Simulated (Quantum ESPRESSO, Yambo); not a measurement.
Two runs on Sc2CCl2 (MXene monolayer).

The cell holds 5 atoms: 1 C, 2 Sc and 2 Cl. Cell: a = 3.446 Å, b = 3.446 Å, c = 18.000 Å, α = 90.0°, β = 90.0°, γ = 120.0°. Vacuum lies along c.

```xyz
5
Lattice="3.4457 0.0000 0.0000 -1.7229 2.9841 0.0000 0.0000 0.0000 18.0000" Properties=species:S:1:pos:R:3
C     0.0000    0.0000    9.0000
Sc    0.0000    1.9894   10.2298
Sc    1.7229    0.9947    7.7702
Cl    1.7229    0.9947   11.9000
Cl    0.0000    1.9894    6.1000
```

The structure was relaxed with PBE. The runs that relaxed it are not among those shown.

The first (Yambo, G0W0 on PBE, norm-conserving files, 9×9×1 mesh, 94 bands, screening to 108.8 eV, Godby-Needs plasmon pole) moved the gap on the mesh from 0.94 eV to 2.11 eV.

**Question.** What gap does the second give (Yambo, G0W0 on PBE, norm-conserving files, 9×9×1 mesh, 186 bands, screening to 142.9 eV, Godby-Needs plasmon pole)?

2.14 eV, that is +0.04 eV from the first. More bands and a higher cutoff deepen the correlation part, unequally for the two edges.

In the G0W0 run levels were corrected at 2 k points alone, so a gap called «on the mesh» is the least over those, and an edge elsewhere would be missed.

Measured cost of this study's runs, whether or not they are used above (PBE, Sc2CCl2, 5 atoms, cutoff 74 Ry), all on 4 MPI ranks of Arm Neoverse V1, shared host:

| program | run | k-mesh | bands | wall time |
| --- | --- | --- | --- | --- |
| Quantum ESPRESSO's pw.x | SCF | 12×12×1 | – | 57 s |
| Quantum ESPRESSO's pw.x | states at fixed density | 9×9×1 | 378 | 4.6 min |

Each time is that of one step. Some steps read the files of earlier runs, which need not all be listed here.

[Paths, hosts, dates, memory and timing lines, banners, echoed tables and standing remarks are left out of the program output.]

[Logs are printed without paths, hosts, clocks, repeated set-up lines and the standing remarks that a program may print on its own settings, such as how far it seeks lower states.]

[Runs of the session that timed out or met a known fault of the program may be left out.]

[Hosts, paths, dates, database ids (printed as entryN), source tags and the programs' standing remarks are cut or masked in the printed files.]

[This study's Quantum ESPRESSO runs used version 7.5.]
